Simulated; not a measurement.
# MoTe2/MoTe2/MoTe2 (multilayer of trigonal-prismatic sheets): band gap by G0W0 on PBEsol

Aim: the quasiparticle gap of MoTe2/MoTe2/MoTe2 (multilayer of trigonal-prismatic sheets), starting from PBEsol.

Method: PBEsol, then G0W0 on it, plane waves, PAW.

## 1. The starting structure

The cell holds 9 atoms: 3 Mo and 6 Te. Cell: a = 3.550 Å, b = 3.550 Å, c = 62.100 Å, α = 90.0°, β = 90.0°, γ = 120.0°. Regions: layer 1 (MoTe2), 3 atoms (1 Mo and 2 Te); layer 2 (MoTe2), 3 atoms (1 Mo and 2 Te); layer 3 (MoTe2), 3 atoms (1 Mo and 2 Te). Vacuum lies along c.

Structure file:

```cif
data_structure
_symmetry_space_group_name_H-M 'P 1'
_symmetry_Int_Tables_number 1
_cell_length_a 3.5500
_cell_length_b 3.5500
_cell_length_c 62.1000
_cell_angle_alpha 90.000
_cell_angle_beta 90.000
_cell_angle_gamma 120.000
_cell_volume 677.76
loop_
_atom_site_label
_atom_site_type_symbol
_atom_site_fract_x
_atom_site_fract_y
_atom_site_fract_z
_atom_site_occupancy
Mo1 Mo 0.33333 0.66667 0.38857 1
Te2 Te 0.66667 0.33333 0.41771 1
Te3 Te 0.66667 0.33333 0.35942 1
Mo4 Mo 0.66667 0.33333 0.50000 1
Te5 Te 0.33333 0.66667 0.52915 1
Te6 Te 0.33333 0.66667 0.47085 1
Mo7 Mo 0.33333 0.66667 0.61143 1
Te8 Te 0.66667 0.33333 0.64058 1
Te9 Te 0.66667 0.33333 0.58229 1
```

The start is a generated structure, not a measured one. At the settings of the band run the largest force is still 0.12 eV/Å. Spin-orbit coupling is left out unless a step names it. The default PAW set here is soft_2. Its files were made with PBE. The Coulomb interaction is cut off across the vacuum.

## 2. Relaxation

The structure is relaxed first.

This step: DFT, PBEsol-D3(BJ), plane waves, PAW.

input.yaml

```yaml
crystal:
  lattice:
    - [3.55, 0.0, 0.0]
    - [-1.775, 3.0743901834, 0.0]
    - [0.0, 0.0, 62.1]
  atoms:
    - { symbol: Mo, position: [0.3333333333, 0.6666666667, 0.3885668277] }
    - { symbol: Te, position: [0.6666666667, 0.3333333333, 0.4177133656] }
    - { symbol: Te, position: [0.6666666667, 0.3333333333, 0.3594202899] }
    - { symbol: Mo, position: [0.6666666667, 0.3333333333, 0.5] }
    - { symbol: Te, position: [0.3333333333, 0.6666666667, 0.5291465378] }
    - { symbol: Te, position: [0.3333333333, 0.6666666667, 0.4708534622] }
    - { symbol: Mo, position: [0.3333333333, 0.6666666667, 0.6114331723] }
    - { symbol: Te, position: [0.6666666667, 0.3333333333, 0.6405797101] }
    - { symbol: Te, position: [0.6666666667, 0.3333333333, 0.5822866344] }
  periodic: [true, true, false]
kpoints:
  mp_grid: { grid: [9, 9, 1] }
hamiltonian:
  xc: pbesol
  dispersion: d3bj
scf:
  occupations: { method: fermi_dirac, width: 0.02 }
relax:
  f_tol: 0.01
  max_steps: 100
  cell: {}
output:
  write_density: true
  write_potential: true
  elf: true
  volumetric_format: npy
```

The run is started by

```sh
dft run input.yaml --threads 3 --pin off --max-ram 92160MiB --backend cuda --events-out ev --progress --plain --runs-dir out --devices 1 --max-vram 13GiB
```

Numbers of over 12 decimals in the logs are rounded to 6 here.

The program printed:

```text
GPUs: using 1 of 1 available (devices: 1).
Engine: dft, x86_64-unknown-linux-gnu
Pseudopotentials: kind: paw
Pseudopotential: Mo, paw, valence charge 14, recommended cutoff 420 eV (normal), Mo.paw
Pseudopotential: Te, paw, valence charge 16, recommended cutoff 420 eV (normal), Te.paw
Functional definition: PBEsol
  exchange = pbesol_x
  correlation = pbesol_c
device memory: the entry about to start is reckoned to put 5.8 GiB on a device that reports 53.1 GiB free (of which the cap on the GPU budget leaves the run 13.0 GiB)
GPU FFT provider: cuFFT
GPU libraries: cuBLAS 13.8.2, cuFFT 12.4.0, cuSOLVER 12.3.4
Crystal: 9 atoms, lattice volume = 677.765 Å³
Basis set: ecut = 420 eV, 13053 PW (Γ), exchange–correlation on 48×48×864 points (8 copies of the dense FFT grid, shifted against one another)
Bands: 83, of which v1, the nominal top of the filled ones, is band 69 counted from 1 (68 counted from 0)
Symmetry: 12 space group operations
Space group: P-6m2 (ITA 187), of the structure as read, at distance tolerance 8.8e-5 Å
k-points: 12 of 81 (time reversal used)
Non-local potential: Mo, projectors of the file, l = 0: 3, l = 1: 2, l = 2: 2, l = 3: 1
Non-local potential: Te, projectors of the file, l = 0: 2, l = 1: 2, l = 2: 2, l = 3: 2
PAW form: soft (Blöchl's): semilocal exchange-correlation on the pseudo side does not see the compensation charge
PAW frozen core: Mo, regenerated for the run's functional, and the local potential with it (the file was generated under x = pbe(κ = 0.804, μ = 0.219515), c = pbe(β = 0.066725))
PAW frozen core: Te, regenerated for the run's functional, and the local potential with it (the file was generated under x = pbe(κ = 0.804, μ = 0.219515), c = pbe(β = 0.066725))
PAW one-centre angular grid: Mo, 590 points (default); XC on 64 Gauss nodes
PAW one-centre angular grid: Te, 590 points (default); XC on 64 Gauss nodes
Initial density: superposition of atomic densities (neutral atoms: chi_scale 0, normalization atom), corrected by the library's trained network
Initial wavefunctions: pseudopotential atomic-orbital guess
GPU buffer pool allocated for 248832 grid points (all kernels)
GPU transforms: local potential and band sums: pruned to the plane-wave sphere, on 24×24×432
Functional: x = pbesol(κ = 0.804, μ = 0.123457), c = pbesol(β = 0.046)
SCF iter   1: F=—  HF=-56107.955821 eV  |F-HF|=—  |Δ(HF+E_count)|=         —  Δρ=3.24e-3  dr2=1.30e-1  ethr=1.77e-3  ⟨swp⟩=14.7  Hψ=6168  notcnv=0  defer=2
preconditioner: auto → Resta (q_TF=auto, 2.093 Å⁻¹)  ε∞=3.2  [insulator: Δε(μ)=0.784 eV  Ē_g=7.087 eV  σ=0.020 eV  W_gap=1.00  n_scr=94 (ndim 8)  ℏωp=10.5 eV  f_vac=0.657  D(μ)=0.00/eV (n_scr^D=0)  ε∞_Penn≈3.2  vacuum switching on, ρ_ref=3.6e-3 e/Å³]
SCF iter   2: F=—  HF=-56107.967051 eV  |F-HF|=—  |Δ(HF+E_count)|=   1.12e-2  Δρ=2.33e-3  dr2=2.16e-1  ethr=9.39e-5  ⟨swp⟩=4.2  Hψ=2169  notcnv=0  defer=74
SCF iter   3: F=—  HF=-56107.953755 eV  |F-HF|=—  |Δ(HF+E_count)|=   1.33e-2  Δρ=1.23e-3  dr2=1.30e-2  ethr=9.39e-5  ⟨swp⟩=3.4  Hψ=1547  notcnv=0  defer=70
SCF iter   4: F=—  HF=-56107.957017 eV  |F-HF|=—  |Δ(HF+E_count)|=   3.26e-3  Δρ=7.43e-4  dr2=1.35e-2  ethr=9.44e-6  ⟨swp⟩=3.1  Hψ=1648  notcnv=0  defer=72
SCF iter   5: F=—  HF=-56107.955878 eV  |F-HF|=—  |Δ(HF+E_count)|=   1.14e-3  Δρ=1.56e-4  dr2=1.55e-4  ethr=9.44e-6  ⟨swp⟩=2.6  Hψ=1323  notcnv=0  defer=72
SCF iter   6: F=—  HF=-56107.955287 eV  |F-HF|=—  |Δ(HF+E_count)|=   5.91e-4  Δρ=7.49e-5  dr2=6.64e-5  ethr=1.12e-7  ⟨swp⟩=4.0  Hψ=2298  notcnv=0  defer=72
SCF iter   7: F=—  HF=-56107.956326 eV  |F-HF|=—  |Δ(HF+E_count)|=   1.04e-3  Δρ=3.54e-5  dr2=3.32e-5  ethr=4.81e-8  ⟨swp⟩=3.0  Hψ=1452  notcnv=0  defer=72
SCF iter   8: F=—  HF=-56107.956325 eV  |F-HF|=—  |Δ(HF+E_count)|=   1.10e-6  Δρ=2.36e-5  dr2=6.72e-6  ethr=2.41e-8  ⟨swp⟩=3.1  Hψ=1414  notcnv=0  defer=72
SCF iter   9: F=—  HF=-56107.956328 eV  |F-HF|=—  |Δ(HF+E_count)|=   2.80e-6  Δρ=6.37e-6  dr2=4.90e-7  ethr=4.87e-9  ⟨swp⟩=3.5  Hψ=1837  notcnv=0  defer=72
SCF iter  10: F=-56107.956328 eV  HF=-56107.956328 eV  |F-HF|=1.62e-8  |Δ(HF+E_count)|=   3.41e-7  Δρ=2.83e-6  dr2=8.10e-8  ethr=7.25e-11  ⟨swp⟩=13.1  Hψ=9472  notcnv=0
SCF 1 converged in 10 iterations: F = -56107.956328 eV  dr2 = 8.10e-8
  greatest PAW one-centre occupation: 0.999 electrons in one spin orbital (limit 2), on the Mo atom at site 3 (counted from 0), in its partial waves of l = 0
relax step   1: F+E_penalty+E_count = -56107.95632796 eV  Δ(F+E_penalty+E_count) = +0.000e0 eV  max|allowed force component| = 5.071e-1 eV/Å  Δτ_max = 0.0000 Å  P = -13.210 N/m  Ω = 677.765 Å³  fix = [c, alpha, beta]  reactions: c -0.000 N/m  (10 SCF iters, dr2 threshold 1.00e-7 eV, accepted)
[...]
relax step   2: F+E_penalty+E_count = -56108.11360988 eV  Δ(F+E_penalty+E_count) = -1.573e-1 eV  max|allowed force component| = 8.909e-1 eV/Å  Δτ_max = 0.1211 Å  P = +11.378 N/m  Ω = 613.319 Å³  energy of the carried Pulay correction = +4.139e-3 eV  fix = [c, alpha, beta]  reactions: c +0.000 N/m  (9 SCF iters, dr2 threshold 9.00e-7 eV, accepted)
[...]
relax step   3: F+E_penalty+E_count = -56108.29561355 eV  Δ(F+E_penalty+E_count) = -1.820e-1 eV  max|allowed force component| = 3.150e-1 eV/Å  Δτ_max = 0.1930 Å  P = -0.592 N/m  Ω = 632.164 Å³  energy of the carried Pulay correction = +2.886e-3 eV  fix = [c, alpha, beta]  reactions: c -0.000 N/m  (10 SCF iters, dr2 threshold 9.00e-7 eV, accepted)
[...]
relax step   4: F+E_penalty+E_count = -56108.31086521 eV  Δ(F+E_penalty+E_count) = -1.525e-2 eV  max|allowed force component| = 3.274e-2 eV/Å  Δτ_max = 0.0399 Å  P = +0.109 N/m  Ω = 635.767 Å³  energy of the carried Pulay correction = +2.651e-3 eV  fix = [c, alpha, beta]  reactions: c +0.000 N/m  (8 SCF iters, dr2 threshold 9.00e-7 eV, accepted)
[...]
relax step   5: F+E_penalty+E_count = -56108.31113263 eV  Δ(F+E_penalty+E_count) = -2.674e-4 eV  max|allowed force component| = 3.148e-3 eV/Å  Δτ_max = 0.0114 Å  P = +0.004 N/m  Ω = 635.479 Å³  energy of the carried Pulay correction = +2.670e-3 eV  fix = [c, alpha, beta]  reactions: c +0.000 N/m  (8 SCF iters, dr2 threshold 6.70e-8 eV, accepted)
[...]
relax step   6: F+E_penalty+E_count = -56108.30839271 eV  Δ(F+E_penalty+E_count) = +2.740e-3 eV  max|allowed force component| = 3.107e-3 eV/Å  Δτ_max = 0.0000 Å  P = +0.003 N/m  Ω = 635.479 Å³  fix = [c, alpha, beta]  reactions: c +0.000 N/m  stress off target by 3.24e-3 N/m on what of the cell is left free  SCF on the basis re-selected at this cell (its energy is not comparable with the rows above)  (10 SCF iters)
basis re-selected at this cell: Δ(F+E_penalty+E_count) = +2.740e-3 eV, ΔP = -0.001 N/m vs the last step (what re-selecting the basis moved, of the pressure what is left beyond the Pulay correction that the steps carried, after the strain that the cell walked since its last selection, with what the two solves' SCF thresholds leave and, on support functions, any second-order correction that the steps lacked; it is no m [...]
WARN: The output density's exchange-correlation potential varies sharply where the density is thin. Do not read a vacuum level from v_tot or v_xc, or from such a field of the output density. On a cell that repeats whose density bears no net charge and no dipole along the vacuum's axis use v_es (v_loc + v_h of the components); under efield.dipole_correction with no amplitude use v_es + v_field, which holds any externa [...]
SCF converged after 10 iterations
Free energy (F): -56108.308393 eV
Harris-Foulkes:  -56108.308393 eV  (|F-HF|=3.35e-10)
Internal energy: -56108.308393 eV  (E = F + TS)
E sigma→0 (E₀):  -56108.308393 eV
Fermi energy:    -4.267001 eV
--- Per-component energies (eV) ---
  E_band       = -4089.730731
  E_kinetic    = 2424.909889
  E_local      = -1522699.789643  (includes V_loc(G=0)·N_el)
  E_nonlocal   = -1408.321409
  E_hartree    = 760817.596275
  E_xc         = -1294.711107
  E_vxc        = -1320.124969  (∫ρ·V_xc dr)
  E_paw        = -36943.346223  (= ΣΔE_a)
  E_vpaw       = -2721.595939  (= ΣTr[D̂ρ^β])
  E_aug_tail   = -0.000962  (compensation charges beyond the density's cutoff)
  E_ewald      = 742996.932180
  E_disp       = -4.454180  (pairwise vdW)
  E_core_change = 2.876789  (= ΣΔE_core)
  E_smearing   = -0.000000  (= −TS)
  E_closure    = -0.000000  (closes the sum)
  Σ components = -56108.308393   (vs F -56108.308393, Δ=0.00e0)
--- Forces (eV/Å), atoms counted from 1 ---
  atom   1  Mo    -0.00000000     0.00000000    -0.00310738
  atom   2  Te    -0.00000000    -0.00000000    -0.00001739
  atom   3  Te     0.00000000    -0.00000000     0.00024811
  atom   4  Mo     0.00000000    -0.00000000    -0.00000000
  atom   5  Te     0.00000000     0.00000000     0.00001575
  atom   6  Te     0.00000000     0.00000000    -0.00001575
  atom   7  Mo    -0.00000000     0.00000000     0.00310738
  atom   8  Te     0.00000000    -0.00000000    -0.00024811
  atom   9  Te    -0.00000000    -0.00000000     0.00001739
  max |Σ_I F_I| component: 2.78e-17 eV/Å
--- 2D stress c σ (N/m, compression-positive) ---
        0.003241       0.000000      -0.000000
        0.000000       0.003241      -0.000000
       -0.000000      -0.000000       0.000000
  P = ½ c Tr σ = 0.0032 N/m
--- Band table (eV; the first three rows and the last of 12) ---
  k-point 0: bands = [... 65 lower, -5.6300, -5.6300, -4.5816, -4.5793, -1.6292, -1.6292, -1.5632, -1.5632, ... 10 higher]
  k-point 1: bands = [... 65 lower, -5.6035, -5.6013, -4.7776, -4.6219, -2.2117, -2.1970, -2.1207, -2.1184, ... 10 higher]
  k-point 2: bands = [... 65 lower, -5.8202, -5.7947, -5.5344, -5.4119, -3.2781, -3.1321, -2.9166, -2.6207, ... 10 higher]
  k-point 11: bands = [... 65 lower, -6.6090, -5.0974, -4.9498, -4.7826, -3.6881, -3.5549, -3.5524, -3.5398, ... 10 higher]
  the weakly bound empty levels are not read free of the cell's end (no_gap_told)
--- Relaxed structure (5 steps of the walk, 5 accepted, 1 SCFs on fresh bases) ---
  F+E_penalty+E_count = -56108.30839271 eV   max|allowed force component| = 3.107e-3 eV/Å   (the final SCF, on the basis selected at the relaxed cell)
  cell:  # Å, volume = 635.4793 Å³
    - [3.437475, -6.246378073112551e-18, 0]
    - [-1.718738, 2.976941, 0]
    - [0, 0, 62.1]
  atoms:
    - { symbol: Mo, position: [0.333333, 0.666667, 0.392668] }
    - { symbol: Te, position: [0.666667, 0.333333, 0.421952] }
    - { symbol: Te, position: [0.666667, 0.333333, 0.363444] }
    - { symbol: Mo, position: [0.666667, 0.333333, 0.500000] }
    - { symbol: Te, position: [0.333333, 0.666667, 0.529215] }
    - { symbol: Te, position: [0.333333, 0.666667, 0.470785] }
    - { symbol: Mo, position: [0.333333, 0.666667, 0.607332] }
    - { symbol: Te, position: [0.666667, 0.333333, 0.636556] }
    - { symbol: Te, position: [0.666667, 0.333333, 0.578048] }
```

Wall time 25 s (1 × NVIDIA H100 80GB HBM3 (shared by 6 runs) with 3 threads of AMD EPYC 7R13 (Zen 3), shared host); peak memory 1.1 GiB; 32 s of CPU time.

Relaxation path:

| step | energy less that of the first step (eV) | largest force component (eV/Å) | volume (Å³) |
| --- | --- | --- | --- |
| 1 | 0.0000 | 0.5071 | 677.76 |
| 2 | -0.1573 | 0.8909 | 613.32 |
| 3 | -0.3393 | 0.3150 | 632.16 |
| 4 | -0.3545 | 0.0327 | 635.77 |
| 5 | -0.3548 | 0.0031 | 635.48 |
| 6* | -0.3521 | 0.0031 | 635.48 |

Relaxation steps marked * repeat the geometry before them on a plane-wave basis chosen anew for their cell, so energy and pressure can jump there.

Forces are held to the 12 operations that the run works with; a distortion that breaks them can't arise in this run.

| cell as run | before | after | change |
| --- | --- | --- | --- |
| a (Å) | 3.550 | 3.437 | -3.2 % |
| b (Å) | 3.550 | 3.437 | -3.2 % |

The atoms that moved most (Å, along periodic axes as changes of fractional coordinates times the final cell, across vacuum about the mean position):

| atom | dx | dy | dz | length |
| --- | --- | --- | --- | --- |
| Te2 | 0.000 | 0.000 | 0.263 | 0.263 |
| Te9 | 0.000 | 0.000 | -0.263 | 0.263 |
| Mo7 | 0.000 | 0.000 | -0.255 | 0.255 |
| Mo1 | 0.000 | 0.000 | 0.255 | 0.255 |
| Te3 | 0.000 | 0.000 | 0.250 | 0.250 |
| Te8 | 0.000 | 0.000 | -0.250 | 0.250 |

The program's warnings for this run: band table not solved further; xc potential rough in thin density.

(Part 1 of 3 ends here.)

[Paths, hosts, dates, memory and timing lines, banners, echoed tables and standing remarks are left out of the program output.]

[Logs are printed without paths, hosts, clocks, repeated set-up lines and the standing remarks that a program may print on its own settings, such as how far it seeks lower states.]

[Runs of the session that timed out or met a known fault of the program may be left out.]

[Cells called generated may have been cut or substituted from an entry of the Crystallography Open Database or the Materials Project.]

[Hosts, paths, dates, database ids (printed as entryN), source tags and the programs' standing remarks are cut or masked in the printed files.]
